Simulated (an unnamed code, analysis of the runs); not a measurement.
# Scatterers in a linear Pt chain, part 6 of 7

Wanted: T(E), conductance and thermopower of the chain with each of a few defects.

unnamed code; DFT PBE, plane waves, PAW; relaxation of a chain's period (the session's first sound run).

So far, transmission at the energy nearest the Fermi level, one spin: step 5 (the open system) 0.350; step 8 (transmission) 1.24.

## (11) The open system

This step: DFT PBE, plane waves, PAW; transmission of a junction in a chain (unnamed code).

The transmission is computed for this geometry in the same way.

input.yaml

```yaml
crystal:
  lattice:
    - [7.5, 0.0, 0.0]
    - [0.0, 7.5, 0.0]
    - [0.0, 0.0, 30.0477103892]
  atoms:
    - { symbol: Pt, position: [0.5, 0.5, -1.0e-10] }
    - { symbol: Pt, position: [0.5, 0.5, 0.0782594129] }
    - { symbol: Pt, position: [0.5, 0.5, 0.1565188264] }
    - { symbol: Pt, position: [0.5, 0.5, 0.2347782399] }
    - { symbol: Pt, position: [0.5, 0.5, 0.3124101384] }
    - { symbol: Pt, position: [0.5, 0.5, 0.3927609862] }
    - { symbol: P, position: [0.5, 0.5, 0.4608702934] }
    - { symbol: Pt, position: [0.5, 0.5, 0.5289796006] }
    - { symbol: Pt, position: [0.5, 0.5, 0.6093304484] }
    - { symbol: Pt, position: [0.5, 0.5, 0.6869623469] }
    - { symbol: Pt, position: [0.5, 0.5, 0.7652217604] }
    - { symbol: Pt, position: [0.5, 0.5, 0.8434811739] }
    - { symbol: Pt, position: [0.5, 0.5, 0.9217405869] }
kpoints:
  mp_grid: { grid: [1, 1, 4] }
scf:
  occupations: { method: fermi_dirac, width: 0.05 }
hamiltonian:
  xc: pbe
output:
  transmission:
    e_range: [-2, 2]
    de: 0.035
    kmesh: [1, 1]
    reduced_basis: true
    leads: [[12, 0]]
  dos: { projected: true, e_range: [-4, 3] }
  write_potential: true
  write_density: true
  volumetric_format: npy
```

Launch:

```
$ dft run input.yaml --threads 4 --pin off --max-ram 8192MiB --backend cpu --events-out ev --progress --plain --runs-dir out
```

Numbers of over 12 decimals in the logs are rounded to 6 here.

The program printed:

```text
[...]
Crystal: 13 atoms, lattice volume = 1690.184 Å³
Basis set: ecut = 420 eV, 33069 PW (Γ)
Bands: 133, of which v1, the nominal top of the filled ones, is band 111 counted from 1 (110 counted from 0)
Symmetry: 16 space group operations
[...]
k-points: 3 of 4
[...]
SCF iter   1: F=—  HF=-151001.402055 eV  |F-HF|=—  |Δ(HF+E_count)|=         —  Δρ=8.38e-3  dr2=4.86e0  ethr=1.77e-3  ⟨swp⟩=7.7  Hψ=1663  notcnv=0  defer=5
[...]
SCF iter  11: F=-151001.255823 eV  HF=-151001.255823 eV  |F-HF|=4.00e-8  |Δ(HF+E_count)|=   2.92e-8  Δρ=1.15e-6  dr2=4.24e-8  ethr=4.52e-11  ⟨swp⟩=11.3  Hψ=1265  notcnv=0
SCF 1 converged in 11 iterations: F = -151001.255823 eV  dr2 = 4.24e-8
[...]
transmission: 38 of 228 steps passed
transmission: 76 of 228 steps passed
[...]
transmission: 228 of 228 steps passed
[...]
SCF converged after 11 iterations
Free energy (F): -151001.255823 eV
[...]
Internal energy: -151001.102537 eV  (E = F + TS)
E sigma→0 (E₀):  -151001.179180 eV
Entropy (-TS):   -0.153286 eV (-11.791 meV/atom)
Fermi energy:    -2.829669 eV
[...]
--- Band table (eV) ---
  k-point 0: bands = [... 107 lower, -3.0337, -3.0337, -2.9286, -2.8466, -2.8015, -2.8015, -2.7180, -2.5485, ... 18 higher]
  k-point 1: bands = [... 107 lower, -3.2020, -3.2020, -2.9535, -2.7868, -2.6474, -2.6474, -2.6128, -2.5433, ... 18 higher]
  k-point 2: bands = [... 107 lower, -3.3052, -3.2872, -2.9722, -2.7665, -2.5587, -2.5207, -2.5207, -2.3775, ... 18 higher]
--- Transmission ---
  basis      : 497 plane waves across, 38 finite elements along
  points     : 1, standing for a mesh of 1 x 1
[...]
filled         : 50.7 meV under the level at which it is neutral
    channels       : 4.000000e0 a spin
[...]
junction   : crystal 0 to crystal 0, -0.48 to 27.22 Å
    transmission   : 2.088698e0 a spin
[...]
conductance    : 2.8837e14 S/m² at 300 K (2.8843e14 on every other energy)
[...]
resistance     : 1.6528e-3 Ω µm² beyond half of each lead's own
```

Elapsed: 23 s, on 4 threads of Intel Xeon 6975P-C (Granite Rapids), shared host; peak memory 3.1 GiB; 83 s of CPU time.

Numbers from this step:

```yaml
energy_at_zero_smearing: -151001.1792 eV
transmission_at_the_energy_nearest_the_fermi_level_one_spin: 2.089
step_of_the_lead_s_hamiltonian: 87.3 meV
conductance_of_the_junction: 2.094 G₀
```

Transmission, one spin against energy, zero at the Fermi level:

```
energy (eV)  transmission, one spin
     -2.000                    1.97
     -1.895                    1.93
     -1.790                    1.89
     -1.685                    1.85
     -1.615                    1.80
     -1.510                    1.74
     -1.405                    1.70
     -1.300                    1.71
     -1.195                    1.80
     -1.125                    2.12
     -1.090                    2.07
     -0.985                    1.86
     -0.915                    1.85
     -0.810                    1.84
     -0.705                    1.83
     -0.600                    1.87
     -0.495                    2.56
     -0.390                    1.97
     -0.285                    2.01
     -0.215                    2.04
     -0.110                    2.06
     -0.005                    2.09
      0.100                    2.14
      0.135                    2.15
      0.205                    2.12
      0.310                    1.93
      0.415                    1.64
      0.485                    1.45
      0.590                    1.21
      0.695                    1.01
      0.800                   0.849
      0.905                   0.727
      1.010                   0.663
      1.115                   0.652
      1.185                   0.646
      1.290                   0.638
      1.395                   0.631
      1.500                   0.625
      1.605                   0.619
      1.710                   0.613
      1.815                   0.608
      1.885                   0.605
```

Open channels of the lead, one spin against energy, zero at the Fermi level:

```
energy (eV)  open channels of the lead, one spin
     -2.000                                    3
     -1.895                                    3
     -1.790                                    3
     -1.685                                    4
     -1.615                                    4
     -1.510                                    6
     -1.405                                    6
     -1.300                                    6
     -1.195                                    6
     -1.090                                    6
     -0.985                                    6
     -0.915                                    6
     -0.810                                    6
     -0.705                                    6
     -0.600                                    6
     -0.495                                    6
     -0.390                                    4
     -0.285                                    4
     -0.215                                    4
     -0.110                                    4
     -0.005                                    4
      0.100                                    4
      0.205                                    4
      0.310                                    4
      0.415                                    3
      0.485                                    3
      0.590                                    3
      0.695                                    3
      0.800                                    3
      0.905                                    3
      1.010                                    1
      1.115                                    1
      1.185                                    1
      1.290                                    1
      1.395                                    1
      1.500                                    1
      1.605                                    1
      1.710                                    1
      1.815                                    1
      1.885                                    1
```

Projected DOS an atom over height of the atomic layer and energy from the Fermi level. Layers: Pt Pt Pt Pt Pt P Pt Pt Pt Pt Pt Pt Pt (hydrogen named only where alone); broadened by a Gaussian of 0.15 eV, since few k-points sample the long cell.

Ten even steps from '0' (0.06 states/eV) to '9' (7.31 states/eV), each cell a mean:
```
0000141000000
0000000000000
0000000000011
1100000001122
1111000111111
2232000232211
1123101321122
2247202742255
4447303744455
5534707435544
5445909544555
6465505564655
6863202368655
2321000123222
0110101011011
0000101000000
1010101010100
1010101010100
1011101110111
1111101111111
1111212111111
1111212111111
```
Columns: height of the atomic layer (Å) from 2.35 to 30.0 (not evenly spaced); rows upwards: energy from the Fermi level (eV) from -3.98 to 1.47.

The conductance is 2.09 G₀, with 4 channels a spin open in the lead. The lead's Hamiltonian steps by 87.3 meV, which the program calls too much for a lead.

## (12) Conductance and thermopower from T(E)

This step: Landauer integrals over the computed T(E), interpolated linearly between its energies (analysis of the runs above).

Numbers from this step:

* conductance at 300 K, interpolated from T(E): 2.094 G₀
* thermopower at 300 K: -1.355 μV/K
* Lorenz number over L0: 1.001

T(E) held rigid; rough near sharp steps of T(E). The conductance at 300 K by shift of the leads' level:

```
shift of the leads' level (eV)  conductance at 300 K (G₀)
                         -1.65                       1.83
                         -1.55                       1.76
                         -1.40                       1.71
                         -1.30                       1.72
                         -1.20                       1.83
                         -1.10                       2.01
                         -0.95                       1.86
                         -0.85                       1.84
                         -0.75                       1.83
                         -0.65                       1.85
                         -0.50                       2.12
                         -0.40                       1.99
                         -0.30                       2.01
                         -0.15                       2.05
                         -0.05                       2.08
                          0.05                       2.12
                          0.15                       2.14
                          0.30                       1.94
                          0.40                       1.69
                          0.50                       1.42
                          0.65                       1.09
                          0.75                      0.923
                          0.85                      0.791
                          0.95                      0.694
                          1.10                      0.654
                          1.20                      0.645
                          1.30                      0.638
                          1.40                      0.631
                          1.55                      0.622
                          1.65                      0.617
```

T(E) held rigid; rough near sharp steps of T(E). Table of thermopower at 300 K by shift of the leads' level:

```
shift of the leads' level (eV)  thermopower at 300 K (μV/K)
                         -1.65                         2.49
                         -1.55                         2.50
                         -1.40                        0.391
                         -1.30                        -1.92
                         -1.20                        -8.38
                         -1.10                        0.600
                         -0.95                         1.37
                         -0.85                        0.593
                         -0.75                      -0.0711
                         -0.65                        -1.89
                         -0.50                        -3.00
                         -0.40                         1.82
                         -0.30                        -1.22
                         -0.15                       -0.849
                         -0.05                        -1.06
                          0.05                        -1.44
                          0.15                        0.912
                          0.30                         8.30
                          0.40                         11.9
                          0.50                         12.8
                          0.65                         12.6
                          0.75                         11.8
                          0.85                         10.8
                          0.95                         7.14
                          1.10                         1.16
                          1.20                        0.908
                          1.30                        0.812
                          1.40                        0.743
                          1.55                        0.671
                          1.65                        0.636
```

The two levels move by half the bias each and T(E) is held rigid. Current from the zero-bias T(E) against bias:

```
bias (V)  current from the zero-bias T(E) (μA)
   0.000                                     0
   0.100                                  16.2
   0.200                                  32.5
   0.300                                  48.7
   0.400                                  64.9
   0.500                                  80.8
   0.600                                  96.4
   0.700                                   111
   0.800                                   126
   0.900                                   140
   1.000                                   154
   1.100                                   167
   1.200                                   179
   1.300                                   191
   1.400                                   202
   1.500                                   213
   1.600                                   224
   1.700                                   234
   1.800                                   244
   1.900                                   254
   2.000                                   264
```

The thermopower is -1.35 μV/K. The Lorenz ratio is 1.00, where the Wiedemann-Franz law gives 1. Moving the level by up to 0.1 eV either way gives -1.4 to -0.78 μV/K.

(Part 6 of 7 ends here.)

[Logs are printed without paths, hosts, clocks, repeated set-up lines and the standing remarks that a program may print on its own settings, such as how far it seeks lower states.]

[Hosts, paths, dates, database ids (printed as entryN), source tags and the programs' standing remarks are cut or masked in the printed files.]
